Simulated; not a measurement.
# What other settings do to the phonons of HfC (model cell, started as zinc blende), part 2 of 2

Aim: a phonon run on HfC (model cell, started as zinc blende) at the usual settings, then tests of other inputs against it.

DFT PBEsol, scalar-relativistic, plane waves, PAW.

So far, highest frequency on the path or at a solved wavevector (cm⁻¹): step 3 (response at finite wavevector) 683.

The structure was built from a prototype and need not be the compound's stable phase.

## (4) Test: three SCF iterations

The change under test: three SCF iterations. The ground state may not be reached. Against the base run the input also has no q mesh.

Contents of input.yaml:

```yaml
crystal:
  lattice:
    - [0.0, 2.4979497977, 2.4979497977]
    - [2.4979497977, 0.0, 2.4979497977]
    - [2.4979497977, 2.4979497977, 0.0]
  atoms:
    - { symbol: Hf, position: [0.0, 0.0, 0.0] }
    - { symbol: C, position: [0.25, 0.25, 0.25] }
kpoints:
  mp_grid: { grid: [12, 12, 12] }
hamiltonian:
  xc: pbesol
scf:
  occupations: { method: gaussian, width: 0.01 }
  max_iter: 3
output:
  eigenvalues: true
phonons:
  method: dfpt
```

On the command line:

```console
$ dft run input.yaml --threads 4 --pin off --max-ram 7168MiB --backend cpu --events-out ev --progress --plain --runs-dir out
```

Numbers of over 12 decimals in the logs are rounded to 6 here.

The program printed:

```text
zone centre: on kpoints.mp_grid the ground state, and the responses unless they are solved on pairs of k-points, stand on 163 of the mesh's 1728 k-points, reduced under 8 symmetry operations, with k and −k counted as one. Each operation leaves every solved displacement unchanged or reverses it
Engine: dft, aarch64-unknown-linux-gnu
Pseudopotentials: kind: paw
Pseudopotential: Hf, paw, valence charge 26, recommended cutoff 420 eV (normal), Hf.paw
Pseudopotential: C, paw, valence charge 4, recommended cutoff 420 eV (normal), C.paw
Functional definition: PBEsol
  exchange = pbesol_x
  correlation = pbesol_c
Crystal: 2 atoms, lattice volume = 31.173 Å³
Basis set: ecut = 420 eV, 609 PW (Γ), exchange–correlation on 48×48×48 points (8 copies of the dense FFT grid, shifted against one another)
Bands: 19, of which v1, the nominal top of the filled ones, is band 15 counted from 1 (14 counted from 0)
Symmetry: 24 space group operations
k-points: 163 of 1728 (irreducible under 8 space group operations, time reversal used)
Non-local potential: Hf, projectors of the file, l = 0: 3, l = 1: 2, l = 2: 2, l = 3: 3
Non-local potential: C, projectors of the file, l = 0: 2, l = 1: 2, l = 2: 1
PAW form: soft (Blöchl's): semilocal exchange-correlation on the pseudo side does not see the compensation charge
PAW frozen core: Hf, regenerated for the run's functional, and the local potential with it (the file was generated under x = pbe(κ = 0.804, μ = 0.219515), c = pbe(β = 0.066725))
PAW frozen core: C, regenerated for the run's functional, and the local potential with it (the file was generated under x = pbe(κ = 0.804, μ = 0.219515), c = pbe(β = 0.066725))
PAW one-centre angular grid: Hf, 590 points (default); XC on 64 Gauss nodes
PAW one-centre angular grid: C, 110 points (default); XC on 64 Gauss nodes
Initial density: superposition of atomic densities (neutral atoms: chi_scale 0, normalization atom), corrected by the library's trained network
Initial wavefunctions: pseudopotential atomic-orbital guess
Functional: x = pbesol(κ = 0.804, μ = 0.123457), c = pbesol(β = 0.046)
SCF iter   1: F=—  HF=-15845.246609 eV  |F-HF|=—  |Δ(HF+E_count)|=         —  Δρ=5.40e-3  dr2=1.52e-2  ethr=1.77e-3  ⟨swp⟩=4.5  Hψ=29921  notcnv=0
preconditioner: auto → none  [insulator: Δε(μ)=0.260 eV  Ē_g=17.429 eV  σ=0.010 eV  W_gap=1.00  n_scr=14 (ndim 8)  ℏωp=35.2 eV  f_vac=0.000  D(μ)=0.00/eV (n_scr^D=0)  ε∞_Penn≈5.1]
SCF iter   2: F=—  HF=-15845.243804 eV  |F-HF|=—  |Δ(HF+E_count)|=   2.80e-3  Δρ=1.75e-3  dr2=9.43e-4  ethr=5.06e-5  ⟨swp⟩=3.2  Hψ=17701  notcnv=0
SCF iter   3: F=—  HF=-15845.243777 eV  |F-HF|=—  |Δ(HF+E_count)|=   2.70e-5  Δρ=4.58e-4  dr2=4.38e-5  ethr=3.14e-6  ⟨swp⟩=3.8  Hψ=16713  notcnv=0
Error: did not converge after 3 iterations: dr2 = 4.38e-5 (threshold 1.00e-11), under the density mixer `msr1`, which `scf.mixing.algorithm: auto` chose by the deck's other keys (type `scf.mixing.algorithm: msr1` to keep it); raise `scf.max_iter`, which need not help a stalled SCF, or adjust the mixing (`scf.mixing`) or, under a smearing, its width (`scf.occupations.width`, in either direction: another width is another result); this SCF holds its density and magnetisation to the symmetry operations that it keeps, and cannot end on a state that breaks one of them: if the state sought breaks one, re-run with `crystal.symmetry.detect: [rest of the remark cut]
```

Elapsed: 2 s, on 4 threads of Arm Neoverse V2, shared host; peak memory 0.38 GiB.

No converged result was reached; the numbers in the log don't describe the system.

The fault put into the input: too few SCF iterations.

## (5) Test: Fermi-Dirac smearing 0.25 eV

The change under test: Fermi-Dirac smearing 0.25 eV. Smearing changes how the states near the Fermi level or the gap screen a displacement. Against the base run the input also has a 2×2×2 q mesh.

input.yaml, the sections that differ from step 4:

```yaml
scf:
  occupations: { method: fermi_dirac, width: 0.25 }
phonons:
  method: dfpt
  qmesh: [2, 2, 2]
  temperatures: { t_max: 1000, t_step: 50 }
  qpath:
    path:
      - [[0.0, 0.0, 0.0], [-0.5, -0.5, 0.0], [-0.375, -0.375, 0.25]]
      - [[-0.375, 0.0, 0.375], [0.0, 0.0, 0.0], [0.0, 0.0, 0.5], [-0.5, -0.25, 0.25], [-0.5, -0.5, 0.0]]
    npoints: 10
# crystal, kpoints, hamiltonian, output: as in step 4
```

The program printed:

```text
Warning: phonons: the dynamical matrix that this run interpolates holds no multipole term above the dipole-dipole one, and a site of this crystal is no centre of inversion, so its interpolated transverse optical and acoustic branches and sound speeds can stay off near Gamma, and the density of states and the thermodynamics with them. What a run solves at a wave vector of phonons.qpoints, Gamma apart, where the deck admits one, is free of this, and under fd what a larger phonons.supercell samples
band count auto-derived: 20 (N_el = 30.0; filled up to band 15; 19 by the electrons, moments and atoms)
Engine: dft, aarch64-unknown-linux-gnu
Pseudopotentials: kind: paw
Pseudopotential: Hf, paw, valence charge 26, recommended cutoff 420 eV (normal), Hf.paw
Pseudopotential: C, paw, valence charge 4, recommended cutoff 420 eV (normal), C.paw
Functional definition: PBEsol
  exchange = pbesol_x
  correlation = pbesol_c
Crystal: 2 atoms, lattice volume = 31.173 Å³
Basis set: ecut = 420 eV, 609 PW (Γ), exchange–correlation on 48×48×48 points (8 copies of the dense FFT grid, shifted against one another)
Bands: 20, of which v1, the nominal top of the filled ones, is band 15 counted from 1 (14 counted from 0)
Symmetry: 24 space group operations
k-points: 72 of 1728 (time reversal used)
Non-local potential: Hf, projectors of the file, l = 0: 3, l = 1: 2, l = 2: 2, l = 3: 3
Non-local potential: C, projectors of the file, l = 0: 2, l = 1: 2, l = 2: 1
PAW form: soft (Blöchl's): semilocal exchange-correlation on the pseudo side does not see the compensation charge
PAW frozen core: Hf, regenerated for the run's functional, and the local potential with it (the file was generated under x = pbe(κ = 0.804, μ = 0.219515), c = pbe(β = 0.066725))
PAW frozen core: C, regenerated for the run's functional, and the local potential with it (the file was generated under x = pbe(κ = 0.804, μ = 0.219515), c = pbe(β = 0.066725))
PAW one-centre angular grid: Hf, 590 points (default); XC on 64 Gauss nodes
PAW one-centre angular grid: C, 110 points (default); XC on 64 Gauss nodes
Initial density: superposition of atomic densities (neutral atoms: chi_scale 0, normalization atom), corrected by the library's trained network
Initial wavefunctions: pseudopotential atomic-orbital guess
Functional: x = pbesol(κ = 0.804, μ = 0.123457), c = pbesol(β = 0.046)
SCF iter   1: F=—  HF=-15845.287951 eV  |F-HF|=—  |Δ(HF+E_count)|=         —  Δρ=2.61e-3  dr2=1.78e-3  ethr=1.77e-3  ⟨swp⟩=4.3  Hψ=5493  notcnv=0
preconditioner: auto → Kerker (q_TF=auto, 2.711 Å⁻¹)  [metal: Δε(μ)=0.260 eV  Ē_g=18.169 eV  σ=0.250 eV  W_gap=0.25  n_scr=14 (ndim 8)  ℏωp=35.2 eV  f_vac=0.000  D(μ)=0.50/eV (n_scr^D=0)]
SCF iter   2: F=—  HF=-15845.288014 eV  |F-HF|=—  |Δ(HF+E_count)|=   6.25e-5  Δρ=1.71e-3  dr2=6.09e-4  ethr=5.94e-6  ⟨swp⟩=2.0  Hψ=2348  notcnv=0
SCF iter   3: F=—  HF=-15845.288068 eV  |F-HF|=—  |Δ(HF+E_count)|=   5.45e-5  Δρ=4.45e-4  dr2=9.46e-5  ethr=2.03e-6  ⟨swp⟩=2.5  Hψ=2490  notcnv=0
SCF iter   4: F=—  HF=-15845.288055 eV  |F-HF|=—  |Δ(HF+E_count)|=   1.34e-5  Δρ=1.74e-4  dr2=1.04e-5  ethr=3.15e-7  ⟨swp⟩=2.1  Hψ=2341  notcnv=0
SCF iter   5: F=—  HF=-15845.288048 eV  |F-HF|=—  |Δ(HF+E_count)|=   6.81e-6  Δρ=1.07e-4  dr2=3.90e-6  ethr=3.48e-8  ⟨swp⟩=2.5  Hψ=2484  notcnv=0
SCF iter   6: F=—  HF=-15845.288050 eV  |F-HF|=—  |Δ(HF+E_count)|=   1.51e-6  Δρ=4.75e-5  dr2=8.35e-7  ethr=1.30e-8  ⟨swp⟩=1.4  Hψ=1770  notcnv=0
SCF iter   7: F=—  HF=-15845.288049 eV  |F-HF|=—  |Δ(HF+E_count)|=   1.05e-6  Δρ=1.31e-5  dr2=5.81e-8  ethr=2.78e-9  ⟨swp⟩=1.6  Hψ=1926  notcnv=0
SCF iter   8: F=—  HF=-15845.288049 eV  |F-HF|=—  |Δ(HF+E_count)|=  5.66e-10  Δρ=2.51e-6  dr2=2.44e-9  ethr=1.94e-10  ⟨swp⟩=2.3  Hψ=2506  notcnv=0
SCF iter   9: F=—  HF=-15845.288049 eV  |F-HF|=—  |Δ(HF+E_count)|=  2.53e-10  Δρ=3.69e-7  dr2=2.79e-11  ethr=8.14e-12  ⟨swp⟩=2.0  Hψ=1714  notcnv=0
SCF iter  10: F=-15845.288049 eV  HF=-15845.288049 eV  |F-HF|=1.82e-12  |Δ(HF+E_count)|=  5.46e-12  Δρ=7.05e-8  dr2=1.27e-12  ethr=1.00e-12  ⟨swp⟩=5.9  Hψ=6612  notcnv=0
SCF 1 converged in 10 iterations: F = -15845.288049 eV  dr2 = 1.27e-12
[...]
eigensolver tolerance schedule: the retry pair's looser diagonalisation over-reported the residual by 83801.51 of it (diagonalisation noise at 2.88 of the residual, at the tolerance the schedule requests for it); recorded, not acted on — ethr = c·dr2/N_el stays at c = 1.0e-1
[...]
SCF 2 converged in 5 iterations: F = -15845.288049 eV  dr2 = 1.53e-13
Bands: 19, of which v1, the nominal top of the filled ones, is band 15 counted from 1 (14 counted from 0)
k-points: 280 of 1728 (irreducible under 4 space group operations, time reversal used)
[...]
SCF 3 converged in 9 iterations: F = -15845.243785 eV  dr2 = 3.11e-14
NSCF: frozen V_eff on 280 k-points
NSCF: frozen V_eff on 280 k-points
[...]
DFPT response loops at Γ: preconditioner auto → none (the input reference at scf.mixing.eps_inf says where Resta's filter doesn't serve); β = 0.50; Broyden in place of MSR1
k-points: 621 of 4096 (irreducible under 4 space group operations, time reversal used)
[...]
SCF 4 converged in 5 iterations: F = -15845.243703 eV  dr2 = 4.24e-11
NSCF: frozen V_eff on 621 k-points
NSCF: frozen V_eff on 291 k-points
DFPT response loops at Γ: mixed as the last ones told, above
```

Elapsed: 60 s, on 4 threads; peak memory 1.4 GiB.

The run was cut off at the time limit after its SCF cycle had converged; no result of it is taken.

The program's message: “Warning: rende”

## (6) Test: shifted k mesh

The change under test: shifted k mesh. A shifted mesh samples other points and can lower the symmetry. Against the base run the input also has a 2×2×2 q mesh.

input.yaml: that of step 5 with these lines changed.

```diff
@@ -9,3 +9,3 @@
 kpoints:
-  mp_grid: { grid: [12, 12, 12] }
+  mp_grid: { grid: [12, 12, 12], shift: [0.5, 0.5, 0.5] }
 hamiltonian:
@@ -13,3 +13,3 @@
 scf:
-  occupations: { method: fermi_dirac, width: 0.25 }
+  occupations: { method: gaussian, width: 0.01 }
 output:
```

The program printed:

```text
Warning: crystal.symmetry: narrowed to the stabiliser of the k-point mesh — unitary ops 24 → 6; excluded 18 operations that carry a point of the 12×12×12 mesh (shift [0.5, 0.5, 0.5]) off the mesh (the run samples exactly the mesh kpoints.mp_grid names, as under crystal.symmetry.detect: false, and its converged state has the mesh's symmetry, not the crystal's; ε∞, the Born charges and the force constants of a linear response (`dielectric:` by the response, `phonons.method: dfpt`) are averaged over those of the crystal's operations that the state keeps within a tolerance, where `mesh_tensors`, `unaveraged_element` or `gamma_mean_max_change_ev_ang2` stands beside them; [rest of the remark cut]
Warning: phonons: the dynamical matrix that this run interpolates holds no multipole term above the dipole-dipole one, and a site of this crystal is no centre of inversion, so its interpolated transverse optical and acoustic branches and sound speeds can stay off near Gamma, and the density of states and the thermodynamics with them. What a run solves at a wave vector of phonons.qpoints, Gamma apart, where the deck admits one, is free of this, and under fd what a larger phonons.supercell samples
Engine: dft, aarch64-unknown-linux-gnu
Pseudopotentials: kind: paw
Pseudopotential: Hf, paw, valence charge 26, recommended cutoff 420 eV (normal), Hf.paw
Pseudopotential: C, paw, valence charge 4, recommended cutoff 420 eV (normal), C.paw
Functional definition: PBEsol
  exchange = pbesol_x
  correlation = pbesol_c
Crystal: 2 atoms, lattice volume = 31.173 Å³
Basis set: ecut = 420 eV, 609 PW (Γ), exchange–correlation on 48×48×48 points (8 copies of the dense FFT grid, shifted against one another)
Bands: 19, of which v1, the nominal top of the filled ones, is band 15 counted from 1 (14 counted from 0)
Symmetry: 6 space group operations
k-points: 182 of 1728 (time reversal used)
Non-local potential: Hf, projectors of the file, l = 0: 3, l = 1: 2, l = 2: 2, l = 3: 3
Non-local potential: C, projectors of the file, l = 0: 2, l = 1: 2, l = 2: 1
PAW form: soft (Blöchl's): semilocal exchange-correlation on the pseudo side does not see the compensation charge
PAW frozen core: Hf, regenerated for the run's functional, and the local potential with it (the file was generated under x = pbe(κ = 0.804, μ = 0.219515), c = pbe(β = 0.066725))
PAW frozen core: C, regenerated for the run's functional, and the local potential with it (the file was generated under x = pbe(κ = 0.804, μ = 0.219515), c = pbe(β = 0.066725))
PAW one-centre angular grid: Hf, 590 points (default); XC on 64 Gauss nodes
PAW one-centre angular grid: C, 110 points (default); XC on 64 Gauss nodes
Initial density: superposition of atomic densities (neutral atoms: chi_scale 0, normalization atom), corrected by the library's trained network
Initial wavefunctions: pseudopotential atomic-orbital guess
Functional: x = pbesol(κ = 0.804, μ = 0.123457), c = pbesol(β = 0.046)
SCF iter   1: F=—  HF=-15845.246508 eV  |F-HF|=—  |Δ(HF+E_count)|=         —  Δρ=5.44e-3  dr2=1.55e-2  ethr=1.77e-3  ⟨swp⟩=4.8  Hψ=14122  notcnv=0
preconditioner: auto → none  [insulator: Δε(μ)=0.361 eV  Ē_g=17.428 eV  σ=0.010 eV  W_gap=1.00  n_scr=14 (ndim 8)  ℏωp=35.2 eV  f_vac=0.000  D(μ)=0.00/eV (n_scr^D=0)  ε∞_Penn≈5.1]
SCF iter   2: F=—  HF=-15845.243698 eV  |F-HF|=—  |Δ(HF+E_count)|=   2.81e-3  Δρ=1.77e-3  dr2=9.48e-4  ethr=5.17e-5  ⟨swp⟩=2.0  Hψ=6342  notcnv=0
SCF iter   3: F=—  HF=-15845.243675 eV  |F-HF|=—  |Δ(HF+E_count)|=   2.31e-5  Δρ=4.82e-4  dr2=4.42e-5  ethr=3.16e-6  ⟨swp⟩=2.0  Hψ=4673  notcnv=0
SCF iter   4: F=—  HF=-15845.243689 eV  |F-HF|=—  |Δ(HF+E_count)|=   1.40e-5  Δρ=4.07e-5  dr2=2.50e-7  ethr=1.47e-7  ⟨swp⟩=2.1  Hψ=4223  notcnv=0
SCF iter   5: F=—  HF=-15845.243688 eV  |F-HF|=—  |Δ(HF+E_count)|=   8.01e-7  Δρ=8.04e-6  dr2=1.49e-8  ethr=8.34e-10  ⟨swp⟩=2.0  Hψ=6059  notcnv=0
SCF iter   6: F=—  HF=-15845.243688 eV  |F-HF|=—  |Δ(HF+E_count)|=   1.40e-8  Δρ=2.26e-6  dr2=6.10e-10  ethr=4.96e-11  ⟨swp⟩=2.0  Hψ=6193  notcnv=0
SCF iter   7: F=—  HF=-15845.243688 eV  |F-HF|=—  |Δ(HF+E_count)|=   1.03e-9  Δρ=7.76e-7  dr2=5.58e-11  ethr=2.03e-12  ⟨swp⟩=2.1  Hψ=6219  notcnv=0
SCF iter   8: F=-15845.243688 eV  HF=-15845.243688 eV  |F-HF|=1.82e-12  |Δ(HF+E_count)|=  4.37e-11  Δρ=7.53e-8  dr2=5.98e-13  ethr=1.00e-12  ⟨swp⟩=6.0  Hψ=16652  notcnv=0
SCF 1 converged in 8 iterations: F = -15845.243688 eV  dr2 = 5.98e-13
[...]
Symmetry: 24 space group operations
k-points: 72 of 1728 (time reversal used)
[...]
SCF 2 converged in 6 iterations: F = -15845.243785 eV  dr2 = 4.50e-13
k-points: 280 of 1728 (irreducible under 4 space group operations, time reversal used)
[...]
eigensolver tolerance schedule: the retry pair's looser diagonalisation over-reported the residual by 27305.26 of it (diagonalisation noise at 0.33 of the residual, at the tolerance the schedule requests for it); recorded, not acted on — ethr = c·dr2/N_el stays at c = 1.0e-1
[...]
SCF 3 converged in 4 iterations: F = -15845.243785 eV  dr2 = 3.10e-11
NSCF: frozen V_eff on 280 k-points
NSCF: frozen V_eff on 280 k-points
[...]
DFPT response loops at Γ: preconditioner auto → none (the input reference at scf.mixing.eps_inf says where Resta's filter doesn't serve); β = 0.50; Broyden in place of MSR1
k-points: 621 of 4096 (irreducible under 4 space group operations, time reversal used)
[...]
SCF 4 converged in 5 iterations: F = -15845.243703 eV  dr2 = 4.09e-11
NSCF: frozen V_eff on 621 k-points
NSCF: frozen V_eff on 290 k-points
DFPT response loops at Γ: mixed as the last ones told, above
```

The job ended after 60 s (4 threads; peak memory 1.4 GiB).

The run was cut off at the time limit after its SCF cycle had converged; no result of it is taken.

The program's message: “Warning: rende”

## (7) Results

* highest optical mode at the zone centre (no LO-TO term), base: 558 cm⁻¹
* lowest optical zone-centre mode, base: 558 cm⁻¹

With three SCF iterations the run did not converge: too few SCF iterations. With Fermi-Dirac smearing 0.25 eV the run was stopped at its time limit after 60 s, which says nothing on the setting. With shifted k mesh the run was stopped at its time limit after 60 s, which says nothing on the setting. The program warns that the interpolation holds no quadrupole term, so branches close to Γ can be off in this crystal. Spin-orbit coupling is left out, which can matter for the heavy elements here. The starting cell was built on a prototype and not taken from a measurement, so the phase need not exist. These are harmonic frequencies at zero temperature: anharmonic shifts, linewidths and thermal expansion are left out.

[Logs are printed without paths, hosts, clocks, repeated set-up lines and the standing remarks that a program may print on its own settings, such as how far it seeks lower states.]

[Hosts, paths, dates, database ids (printed as entryN), source tags and the programs' standing remarks are cut or masked in the printed files.]
